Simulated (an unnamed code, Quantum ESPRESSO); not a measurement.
# Band offsets of the CuI/GaSb(110) superlattice, 5 + 5 layers, a = 6.027 Å, part 5 of 8

How do the band edges meet in the CuI/GaSb(110) superlattice, 5 + 5 layers, a = 6.027 Å?

Quantum ESPRESSO 7.5; plane-wave DFT, LDA, GBRV ultrasoft pseudopotentials; cross-check by the unnamed code with PAW datasets.

So far. Step 3 (Ground state of bulk CuI): The run needed 19 iterations to bring the estimated error under 1e-07 Ry.

### Step 8. Bands along a path of bulk GaSb

File b.bands.in:

```
&control
  prefix = 'b.bands'
  outdir = './out'
  pseudo_dir = './pseudo'
  calculation = 'bands'
/
&system
  ibrav = 0
  nat = 4
  ntyp = 2
  ecutwfc = 40
  ecutrho = 200
  occupations = 'smearing'
  smearing = 'fd'
  degauss = 0.002
  nbnd = 42
/
&electrons
  conv_thr = 1e-07
  mixing_beta = 0.5
  electron_maxstep = 120
/
ATOMIC_SPECIES
  Ga  69.7230  ga_lda_v1.4.uspp.F.UPF
  Sb  121.7600  sb_lda_v1.4.uspp.F.UPF
CELL_PARAMETERS angstrom
  6.02700000000000 0.00000000000000 0.00000000000000
  0.00000000000000 4.26173257021132 0.00000000000000
  0.00000000000000 0.00000000000000 4.26173257021132
ATOMIC_POSITIONS crystal
  Ga  0.000000000000 0.000000000000 0.000000000000
  Sb  0.250000000000 0.500000000000 0.000000000000
  Ga  0.500000000000 0.500000000000 0.500000000000
  Sb  0.750000000000 0.000000000000 0.500000000000
K_POINTS crystal_b
6
  0.0000000000 0.0000000000 0.0000000000 20
  1.0000000000 0.0000000000 0.0000000000 1
  0.0000000000 0.0000000000 0.0000000000 20
  0.5000000000 0.0000000000 0.5000000000 1
  0.0000000000 0.0000000000 0.0000000000 20
  0.0000000000 0.5000000000 0.5000000000 1
```

Command:

```
$ cp -r out/b.save out/b.bands.save
$ cp out/b.xml out/b.bands.xml
$ OMP_NUM_THREADS=1 mpirun -n 4 pw.x -nk 4 -in b.bands.in > b.bands.out
```

Log:

```text
[banner, memory and clock lines left out]
Program PWSCF v.7.5 starts

          URL

     Atomic positions and unit cell read from directory:
     ./out/b.bands.save/

     Found identity + (  0.5000 -0.5000 -0.5000) symmetry
     This is a supercell, fractional translations are disabled
     Message from routine setup:
     using ibrav=0 with symmetry is DISCOURAGED, use correct ibrav instead

     G-vector sticks info

     bravais-lattice index     =            0
     lattice parameter (alat)  =      11.3894  a.u.
     unit-cell volume          =     738.7035 (a.u.)^3
     number of atoms/cell      =            4
     number of atomic types    =            2
     number of electrons       =        68.00
     number of Kohn-Sham states=           42
     kinetic-energy cutoff     =      40.0000  Ry
     charge density cutoff     =     200.0000  Ry
     Exchange-correlation=  SLA  PZ   NOGX NOGC
                           (   1   1   0   0   0   0   0)

     celldm(1)=  11.389379  celldm(2)=   0.000000  celldm(3)=   0.000000
     celldm(4)=   0.000000  celldm(5)=   0.000000  celldm(6)=   0.000000

     crystal axes: (cart. coord. in units of alat)
               a(1) = (   1.000000   0.000000   0.000000 )
               a(2) = (   0.000000   0.707107   0.000000 )
               a(3) = (   0.000000   0.000000   0.707107 )

     reciprocal axes: (cart. coord. in units 2 pi/alat)
               b(1) = (  1.000000  0.000000  0.000000 )
               b(2) = (  0.000000  1.414214  0.000000 )
               b(3) = (  0.000000  0.000000  1.414214 )

     PseudoPot. # 1 for Ga read from file:
     ./pseudo/ga_lda_v1.4.uspp.F.UPF
     Pseudo is Ultrasoft + core correction, Zval = 19.0
     Generated by new atomic code, or converted to UPF format
     Using radial grid of  871 points,  6 beta functions with:
                l(1) =   0
                l(2) =   0
                l(3) =   1
                l(4) =   1
                l(5) =   2
                l(6) =   2
     Q(r) pseudized with  8 coefficients,  rinner =    1.250   1.250   1.250
                                                       1.250   1.250

     PseudoPot. # 2 for Sb read from file:
     ./pseudo/sb_lda_v1.4.uspp.F.UPF
     Pseudo is Ultrasoft + core correction, Zval = 15.0
     Generated by new atomic code, or converted to UPF format
     Using radial grid of  891 points,  6 beta functions with:
                l(1) =   0
                l(2) =   0
                l(3) =   1
                l(4) =   1
                l(5) =   2
                l(6) =   2
     Q(r) pseudized with  8 coefficients,  rinner =    1.350   1.350   1.350
                                                       1.350   1.350

     atomic species   valence    mass     pseudopotential
     Ga               19.00    69.72300     Ga( 1.00)
     Sb               15.00   121.76000     Sb( 1.00)

      8 Sym. Ops. (no inversion) found

   Cartesian axes

     site n.     atom                  positions (alat units)
         1        Ga     tau(   1) = (   0.0000000   0.0000000   0.0000000  )
         2        Sb     tau(   2) = (   0.2500000   0.3535534   0.0000000  )
         3        Ga     tau(   3) = (   0.5000000   0.3535534   0.3535534  )
         4        Sb     tau(   4) = (   0.7500000   0.0000000   0.3535534  )

     number of k points=    63  Fermi-Dirac smearing, width (Ry)=  0.0020
                       cart. coord. in units 2pi/alat
        k(    1) = (   0.0000000   0.0000000   0.0000000), wk =   0.0317460
        k(    2) = (   0.0500000   0.0000000   0.0000000), wk =   0.0317460
        k(    3) = (   0.1000000   0.0000000   0.0000000), wk =   0.0317460
        k(    4) = (   0.1500000   0.0000000   0.0000000), wk =   0.0317460
        k(    5) = (   0.2000000   0.0000000   0.0000000), wk =   0.0317460
        k(    6) = (   0.2500000   0.0000000   0.0000000), wk =   0.0317460
        k(    7) = (   0.3000000   0.0000000   0.0000000), wk =   0.0317460
        k(    8) = (   0.3500000   0.0000000   0.0000000), wk =   0.0317460
        k(    9) = (   0.4000000   0.0000000   0.0000000), wk =   0.0317460
        k(   10) = (   0.4500000   0.0000000   0.0000000), wk =   0.0317460
        k(   11) = (   0.5000000   0.0000000   0.0000000), wk =   0.0317460
        k(   12) = (   0.5500000   0.0000000   0.0000000), wk =   0.0317460
        k(   13) = (   0.6000000   0.0000000   0.0000000), wk =   0.0317460
        k(   14) = (   0.6500000   0.0000000   0.0000000), wk =   0.0317460
        k(   15) = (   0.7000000   0.0000000   0.0000000), wk =   0.0317460
        k(   16) = (   0.7500000   0.0000000   0.0000000), wk =   0.0317460
        k(   17) = (   0.8000000   0.0000000   0.0000000), wk =   0.0317460
        k(   18) = (   0.8500000   0.0000000   0.0000000), wk =   0.0317460
        k(   19) = (   0.9000000   0.0000000   0.0000000), wk =   0.0317460
        k(   20) = (   0.9500000   0.0000000   0.0000000), wk =   0.0317460
        k(   21) = (   1.0000000   0.0000000   0.0000000), wk =   0.0317460
        k(   22) = (   0.0000000   0.0000000   0.0000000), wk =   0.0317460
        k(   23) = (   0.0250000   0.0000000   0.0353553), wk =   0.0317460
        k(   24) = (   0.0500000   0.0000000   0.0707107), wk =   0.0317460
        k(   25) = (   0.0750000   0.0000000   0.1060660), wk =   0.0317460
        k(   26) = (   0.1000000   0.0000000   0.1414214), wk =   0.0317460
        k(   27) = (   0.1250000   0.0000000   0.1767767), wk =   0.0317460
        k(   28) = (   0.1500000   0.0000000   0.2121320), wk =   0.0317460
        k(   29) = (   0.1750000   0.0000000   0.2474874), wk =   0.0317460
        k(   30) = (   0.2000000   0.0000000   0.2828427), wk =   0.0317460
        k(   31) = (   0.2250000   0.0000000   0.3181981), wk =   0.0317460
        k(   32) = (   0.2500000   0.0000000   0.3535534), wk =   0.0317460
        k(   33) = (   0.2750000   0.0000000   0.3889087), wk =   0.0317460
        k(   34) = (   0.3000000   0.0000000   0.4242641), wk =   0.0317460
        k(   35) = (   0.3250000   0.0000000   0.4596194), wk =   0.0317460
        k(   36) = (   0.3500000   0.0000000   0.4949747), wk =   0.0317460
        k(   37) = (   0.3750000   0.0000000   0.5303301), wk =   0.0317460
        k(   38) = (   0.4000000   0.0000000   0.5656854), wk =   0.0317460
        k(   39) = (   0.4250000   0.0000000   0.6010408), wk =   0.0317460
        k(   40) = (   0.4500000   0.0000000   0.6363961), wk =   0.0317460
        k(   41) = (   0.4750000   0.0000000   0.6717514), wk =   0.0317460
        k(   42) = (   0.5000000   0.0000000   0.7071068), wk =   0.0317460
        k(   43) = (   0.0000000   0.0000000   0.0000000), wk =   0.0317460
[...]
-6.6274  -6.5771  -6.5718  -6.5715  -6.5442  -6.5436  -6.5298  -6.5161
    -6.5155  -6.5131  -3.2263  -0.6827   1.5252   5.6182   5.6764   7.3299
     8.2345   8.2351   9.7777   9.8354  10.0396  11.0958  11.7454  11.7456
    14.7078  16.2477

          k = 0.0000 0.1414 0.1414 (  3145 PWs)   bands (ev):

   -85.7144 -85.7140 -85.7139 -85.7138 -85.7134 -85.7134 -20.1944 -20.1926
   -20.1915 -20.1907 -20.1859 -20.1849 -20.1701 -20.1682 -20.1672 -20.1637
    -6.6265  -6.5797  -6.5706  -6.5703  -6.5454  -6.5442  -6.5287  -6.5165
    -6.5153  -6.5135  -3.1631  -0.6757   1.5449   5.4918   5.5841   6.9000
     8.0371   8.0377  10.0764  10.1406  10.3199  11.0082  12.0218  12.0220
    15.0232  15.8005

          k = 0.0000 0.1768 0.1768 (  3143 PWs)   bands (ev):

   -85.7144 -85.7140 -85.7138 -85.7138 -85.7134 -85.7134 -20.1939 -20.1928
   -20.1911 -20.1903 -20.1865 -20.1849 -20.1699 -20.1682 -20.1671 -20.1639
    -6.6254  -6.5829  -6.5691  -6.5688  -6.5467  -6.5448  -6.5275  -6.5171
    -6.5152  -6.5140  -3.0822  -0.6678   1.5673   5.3617   5.4886   6.4726
     7.8231   7.8237  10.2867  10.4290  10.6572  11.0330  12.3368  12.3370
    15.3247  15.4757

          k = 0.0000 0.2121 0.2121 (  3147 PWs)   bands (ev):

   -85.7144 -85.7139 -85.7139 -85.7139 -85.7134 -85.7134 -20.1932 -20.1931
   -20.1907 -20.1899 -20.1871 -20.1849 -20.1696 -20.1682 -20.1670 -20.1641
    -6.6244  -6.5866  -6.5673  -6.5670  -6.5480  -6.5453  -6.5263  -6.5179
    -6.5150  -6.5146  -2.9840  -0.6598   1.5905   5.2398   5.3992   6.0486
     7.6033   7.6039  10.2477  10.8235  11.0421  11.1847  12.6790  12.6792
    15.0816  15.1036

          k = 0.0000 0.2475 0.2475 (  3149 PWs)   bands (ev):

   -85.7144 -85.7139 -85.7139 -85.7139 -85.7134 -85.7134 -20.1933 -20.1925
   -20.1902 -20.1894 -20.1878 -20.1849 -20.1694 -20.1683 -20.1668 -20.1644
    -6.6233  -6.5906  -6.5653  -6.5650  -6.5493  -6.5457  -6.5251  -6.5188
    -6.5153  -6.5148  -2.8688  -0.6526   1.6120   5.1355   5.3229   5.6287
     7.3850   7.3856  10.1257  11.2487  11.3396  11.4671  13.0406  13.0409
    14.5481  14.5897

          k = 0.0000 0.2828 0.2828 (  3157 PWs)   bands (ev):

   -85.7145 -85.7140 -85.7140 -85.7138 -85.7135 -85.7134 -20.1936 -20.1919
   -20.1897 -20.1889 -20.1885 -20.1849 -20.1691 -20.1684 -20.1666 -20.1646
    -6.6225  -6.5949  -6.5631  -6.5628  -6.5503  -6.5461  -6.5240  -6.5199
    -6.5160  -6.5146  -2.7371  -0.6469   1.6296   5.0560   5.2135   5.2649
     7.1732   7.1738   9.9837  11.4134  11.6898  11.9257  13.4162  13.4164
    14.0129  14.0263

          k = 0.0000 0.3182 0.3182 (  3171 PWs)   bands (ev):

   -85.7145 -85.7140 -85.7140 -85.7140 -85.7136 -85.7135 -20.1939 -20.1913
   -20.1891 -20.1890 -20.1883 -20.1849 -20.1689 -20.1685 -20.1663 -20.1648
    -6.6220  -6.5992  -6.5608  -6.5605  -6.5510  -6.5463  -6.5232  -6.5211
    -6.5166  -6.5144  -2.5895  -0.6432   1.6411   4.8039   5.0062   5.2288
     6.9714   6.9719   9.8434  11.3816  12.1094  12.4111  13.4775  13.5365
    13.8019  13.8020

          k = 0.0000 0.3536 0.3536 (  3191 PWs)   bands (ev):

   -85.7146 -85.7142 -85.7141 -85.7140 -85.7137 -85.7136 -20.1942 -20.1913
   -20.1890 -20.1885 -20.1877 -20.1849 -20.1688 -20.1686 -20.1660 -20.1650
    -6.6219  -6.6035  -6.5584  -6.5581  -6.5512  -6.5464  -6.5229  -6.5223
    -6.5169  -6.5142  -2.4268  -0.6419   1.6451   4.4007   4.9892   5.2165
     6.7820   6.7825   9.7137  11.2597  12.3375  12.8421  13.0253  13.2895
    14.1946  14.1948

          k = 0.0000 0.3889 0.3889 (  3172 PWs)   bands (ev):

   -85.7144 -85.7141 -85.7140 -85.7140 -85.7136 -85.7135 -20.1946 -20.1918
   -20.1885 -20.1880 -20.1872 -20.1849 -20.1688 -20.1687 -20.1657 -20.1650
    -6.6221  -6.6078  -6.5559  -6.5556  -6.5509  -6.5463  -6.5236  -6.5231
    -6.5167  -6.5140  -2.2501  -0.6432   1.6411   4.0051   5.0061   5.2288
     6.6068   6.6074   9.5986  11.0796  12.1094  12.4113  13.4773  13.5366
    14.5921  14.5922

          k = 0.0000 0.4243 0.4243 (  3166 PWs)   bands (ev):

   -85.7144 -85.7141 -85.7140 -85.7139 -85.7136 -85.7135 -20.1949 -20.1926
   -20.1878 -20.1874 -20.1866 -20.1849 -20.1690 -20.1687 -20.1654 -20.1650
    -6.6226  -6.6118  -6.5535  -6.5533  -6.5502  -6.5461  -6.5249  -6.5238
    -6.5162  -6.5138  -2.0606  -0.6469   1.6296   3.6186   5.0558   5.2649
     6.4473   6.4479   9.5007  10.8705  11.6898  11.9259  14.0129  14.0261
    14.9922  14.9924

          k = 0.0000 0.4596 0.4596 (  3166 PWs)   bands (ev):

   -85.7144 -85.7141 -85.7140 -85.7139 -85.7136 -85.7135 -20.1951 -20.1933
   -20.1870 -20.1869 -20.1861 -20.1849 -20.1691 -20.1688 -20.1651 -20.1649
    -6.6235  -6.6155  -6.5513  -6.5510  -6.5491  -6.5457  -6.5262  -6.5248
    -6.5156  -6.5136  -1.8602  -0.6527   1.6121   3.2434   5.1353   5.3229
     6.3046   6.3051   9.4213  10.6533  11.2487  11.4673  14.5482  14.5894
    15.3929  15.3931

          k = 0.0000 0.4950 0.4950 (  3168 PWs)   bands (ev):

   -85.7144 -85.7141 -85.7140 -85.7139 -85.7136 -85.7135 -20.1954 -20.1940
   -20.1864 -20.1863 -20.1856 -20.1849 -20.1693 -20.1690 -20.1649 -20.1648
    -6.6245  -6.6189  -6.5491  -6.5489  -6.5478  -6.5453  -6.5274  -6.5260
    -6.5149  -6.5134  -1.6516  -0.6599   1.5906   2.8825   5.2395   5.3992
     6.1794   6.1799   9.3614  10.4410  10.8235  11.0424  15.1036  15.1586
    15.7913  15.7914

          k = 0.0000 0.5303 0.5303 (  3176 PWs)   bands (ev):

   -85.7144 -85.7141 -85.7141 -85.7140 -85.7136 -85.7136 -20.1957 -20.1947
   -20.1859 -20.1857 -20.1851 -20.1849 -20.1694 -20.1692 -20.1647 -20.1646
    -6.6257  -6.6219  -6.5473  -6.5470  -6.5464  -6.5448  -6.5285  -6.5272
    -6.5143  -6.5132  -1.4388  -0.6678   1.5675   2.5400   5.3614   5.4887
     6.0724   6.0729   9.3213  10.2419  10.4290  10.6574  15.6619  15.7229
    16.1831  16.1832

          k = 0.0000 0.5657 0.5657 (  3182 PWs)   bands (ev):

   -85.7145 -85.7141 -85.7141 -85.7141 -85.7137 -85.7136 -20.1959 -20.1952
   -20.1856 -20.1851 -20.1849 -20.1848 -20.1695 -20.1693 -20.1645 -20.1644
    -6.6267  -6.6244  -6.5456  -6.5454  -6.5450  -6.5442  -6.5295  -6.5284
    -6.5138  -6.5131  -1.2279  -0.6757   1.5451   2.2226   5.4914   5.5841
     5.9842   5.9848   9.3011  10.0616  10.0765  10.3202  16.2055  16.2656
    16.5612  16.5613

          k = 0.0000 0.6010 0.6010 (  3190 PWs)   bands (ev):

   -85.7145 -85.7142 -85.7141 -85.7141 -85.7137 -85.7137 -20.1960 -20.1957
   -20.1853 -20.1849 -20.1847 -20.1845 -20.1696 -20.1695 -20.1643 -20.1643
    -6.6277  -6.6264  -6.5443  -6.5442  -6.5438  -6.5436  -6.5302  -6.5295
    -6.5134  -6.5130  -1.0289  -0.6828   1.5254   1.9404   5.6178   5.6764
     5.9153   5.9158   9.2998   9.7778   9.9043  10.0398  16.7087  16.7588
    16.9129  16.9130

          k = 0.0000 0.6364 0.6364 (  3180 PWs)   bands (ev):

   -85.7145 -85.7141 -85.7141 -85.7140 -85.7136 -85.7136 -20.1961 -20.1960
   -20.1851 -20.1849 -20.1843 -20.1842 -20.1696 -20.1696 -20.1642 -20.1642
    -6.6284  -6.6279  -6.5433  -6.5432  -6.5430  -6.5429  -6.5308  -6.5304
    -6.5131  -6.5129  -0.8577  -0.6883   1.5101   1.7095   5.7258   5.7547
     5.8658   5.8663   9.3145   9.5472   9.7752   9.8273  17.1294  17.1601
    17.2152  17.2153

          k = 0.0000 0.6718 0.6718 (  3176 PWs)   bands (ev):

   -85.7144 -85.7140 -85.7140 -85.7140 -85.7136 -85.7136 -20.1962 -20.1962
   -20.1849 -20.1849 -20.1841 -20.1841 -20.1697 -20.1697 -20.1641 -20.1641
    -6.6289  -6.6287  -6.5427  -6.5427  -6.5426  -6.5423  -6.5312  -6.5310
    -6.5130  -6.5128  -0.7373  -0.6919   1.5004   1.5533   5.7997   5.8078
     5.8360   5.8365   9.3370   9.4001   9.6835   9.6938  17.4114  17.4207
    17.4300  17.4301

          k = 0.0000 0.7071 0.7071 (  3176 PWs)   bands (ev):

   -85.7144 -85.7140 -85.7140 -85.7140 -85.7136 -85.7136 -20.1962 -20.1962
   -20.1849 -20.1849 -20.1841 -20.1841 -20.1697 -20.1697 -20.1641 -20.1641
    -6.6290  -6.6290  -6.5425  -6.5425  -6.5424  -6.5421  -6.5314  -6.5312
    -6.5129  -6.5127  -0.6931  -0.6931   1.4971   1.4972   5.8261   5.8261
     5.8266   5.8266   9.3493   9.3493   9.6482   9.6482  17.5098  17.5098
    17.5099  17.5100

     XML data file, pseudopotentials, collected wavefunctions

```

Read from the output:

* valence top, on the run's zero: 8.553 eV
* conduction bottom, on the run's zero: 8.698 eV
* gap by band count: 0.1453 eV

Band numbers count within the set of bands kept for display; the cell holds two formula units, so the X point along 001 folds onto the zone centre. The electronic bands at the labelled points (eV, zero at the Fermi level; v1 is the highest filled band, c1 the lowest empty one):

| point | v4 | v3 | v2 | v1 | c1 | c2 | c3 | c4 |
| --- | --- | --- | --- | --- | --- | --- | --- | --- |
| L | -1.31 | -1.31 | -1.31 | -1.31 | 0.29 | 0.29 | 3.67 | 3.67 |
| halfway | -3.37 | -2.20 | -0.84 | -0.84 | 0.72 | 1.43 | 3.58 | 3.58 |
| Γ | -2.82 | -0.09 | -0.09 | -0.09 | 0.06 | 0.71 | 1.01 | 2.68 |
| halfway | -3.65 | -3.43 | -1.86 | -1.86 | 1.07 | 2.62 | 3.69 | 4.20 |
| X | -2.82 | -2.82 | -2.82 | -2.82 | 0.71 | 0.71 | 1.01 | 1.01 |

An edge by band count lies at the Fermi level or within reach of the smearing, so that band is partly filled.

### Step 9. Potential by pp.x of bulk GaSb

File b.pot.in:

```
&inputpp
  prefix = 'b'
  outdir = './out'
  filplot = 'b.pot.dat'
  plot_num = 11
/
```

Command:

```
$ OMP_NUM_THREADS=1 mpirun -n 4 pp.x -in b.pot.in > b.pot.out
```

### Step 10. Planar and running averages of bulk GaSb

File b.avg.in:

```
1
b.pot.dat
1.0
40
3
8.0535073741
```

Command:

```
$ OMP_NUM_THREADS=1 average.x < b.avg.in > b.avg.out
```

Read from the output:

| Item | Value |
| --- | --- |
| average.x's running mean over the crystal, on the run's own zero | 4.046 eV |
| mean potential by an exact Fourier window over the crystal, on the run's own zero | 4.046 eV |

(Part 5 of 8 ends here.)

[Logs are printed without paths, hosts, clocks, repeated set-up lines and the standing remarks that a program may print on its own settings, such as how far it seeks lower states.]

[Hosts, paths, dates, database ids (printed as entryN), source tags and the programs' standing remarks are cut or masked in the printed files.]

[Maps of the electrostatic potential energy from the unnamed code leave out the sawtooth potential of an applied field or a dipole correction, so their vacuum need not be flat; planar profiles and work functions include it.]
